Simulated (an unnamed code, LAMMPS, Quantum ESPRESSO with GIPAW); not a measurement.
# Si8Ba4O20: which units give the 29Si lines?

The model is a silicate glass of 32 atoms, Si8Ba4O20, relaxed by DFT. Its 29Si parameters were calculated by GIPAW (PBE, shifts against TMS).

Simulated spectrum: 29Si MAS at 15 kHz, 18.8 T (159.2 MHz), lines broadened by 4 ppm; rigid lattice, with dipolar and J couplings left out.

(δ (ppm), intensity): (33.2, 0.00), (26.2, 0.00), (19.2, 0.00), (12.2, 0.00), (5.2, 0.01), (-1.8, 0.00), (-8.8, 0.00), (-15.8, 0.00), (-22.8, 0.00), (-29.8, 0.00), (-36.9, 0.00), (-43.9, 0.00), (-50.9, 0.00), (-57.9, 0.00), (-64.9, 0.00), (-71.9, 0.01), (-78.9, 0.02), (-85.9, 0.62), (-91.2, 1.00), (-92.9, 0.90), (-99.9, 0.16), (-102.3, 0.31), (-106.9, 0.02), (-113.9, 0.00), (-121.0, 0.00), (-128.0, 0.00), (-135.0, 0.00), (-142.0, 0.00), (-149.0, 0.00), (-156.0, 0.00), (-163.0, 0.00), (-170.0, 0.00), (-177.0, 0.00), (-184.0, 0.01), (-191.0, 0.00), (-198.0, 0.00), (-205.1, 0.00), (-211.5, 0.00)

Well-separated maxima, weaker and overlapping ones left out (ppm: height): -91.2: 1.00, -102.3: 0.31. Spinning sidebands lie 94 ppm apart.

```
line  δ_iso (ppm)  span on the shift scale (ppm)
   1        -84.9                           61.7
   2        -86.0                           87.3
   3        -89.3                           74.8
   4        -90.3                           78.7
   5        -91.4                           47.9
   6        -93.1                           88.3
   7        -93.3                           79.7
   8       -102.1                           37.2
```

Which structural unit stands behind each line?

In the model: Q3: lines 1, 3, 4, 5, 6, 7; Q2: line 2; Q4: line 8. Some classes lie closer than the error of the calculation, or overlap, so these parameters alone don't settle every line.

```
atom  surroundings    further  mean bond (Å)  bridge angle (°)  δ_iso (ppm)
 Si1            Q3  next 3 Si          1.649               126        -84.9
 Si5            Q2  next 2 Si          1.658               126        -86.0
 Si8            Q3  next 3 Si          1.641               136        -89.3
 Si4            Q3  next 3 Si          1.637               137        -90.3
 Si6            Q3  next 3 Si          1.654               131        -91.4
 Si2            Q3  next 3 Si          1.629               136        -93.1
 Si3            Q3  next 3 Si          1.648               140        -93.3
 Si7            Q4  next 4 Si          1.637               143       -102.1
```

The mean 29Si shift falls with the number of bridging anions, by 4 to 12 ppm per bridge from Q2 to Q4, the order on which Qn assignments rest, though with so few atoms angles weigh in as well. Over the 6 sites of class Q3, δ_iso falls with the mean bridging angle, by 0.50 ppm for each degree (correlation -0.80; few points, so a rough guide). The shares of structural units belong to this one small cell, cooled at 20 K/ps, and are not those of a real glass. Spin-orbit coupling is missing, which matters for the heavy atoms and their light neighbours. The response used a single k-point, (¼, ¼, ¼). In tests on three oxide cells of about 25 atoms that left errors of 1 to 3.5 ppm on Si and Al, under 1 ppm on B, Li and H and 5 to 12 ppm on O (r.m.s., against a shifted 2×2×2 mesh); other nuclei were not tested. Spans missed by up to 10 ppm on Si and Al and by tens of ppm on O, so none are given for anions. The reference line of 29Si has a scatter of 1.4 ppm.

Wall times in the study that this comes from, which may hold more runs than are used here (PBE, BaSi2O5, 32 atoms, k-mesh 1×1×1, cutoff 50 Ry), all on 4 MPI ranks of Arm Neoverse V1, shared host:

| program | run | wall time |
| --- | --- | --- |
| Quantum ESPRESSO's pw.x | SCF | 2.7 min |
| Quantum ESPRESSO's gipaw.x | NMR shieldings | 16 min |

Each time is that of one step. Some steps read the files of earlier runs, which need not all be listed here.

[Logs are printed without paths, hosts, clocks, repeated set-up lines and the standing remarks that a program may print on its own settings, such as how far it seeks lower states.]

[Hosts, paths, dates, database ids (printed as entryN), source tags and the programs' standing remarks are cut or masked in the printed files.]

[Where a shifted k mesh is named, it is that of the shielding runs; field gradients and relaxations by the unnamed code can have run on the unshifted mesh.]

[This study's Quantum ESPRESSO runs used a patched development version (8.0dev).]
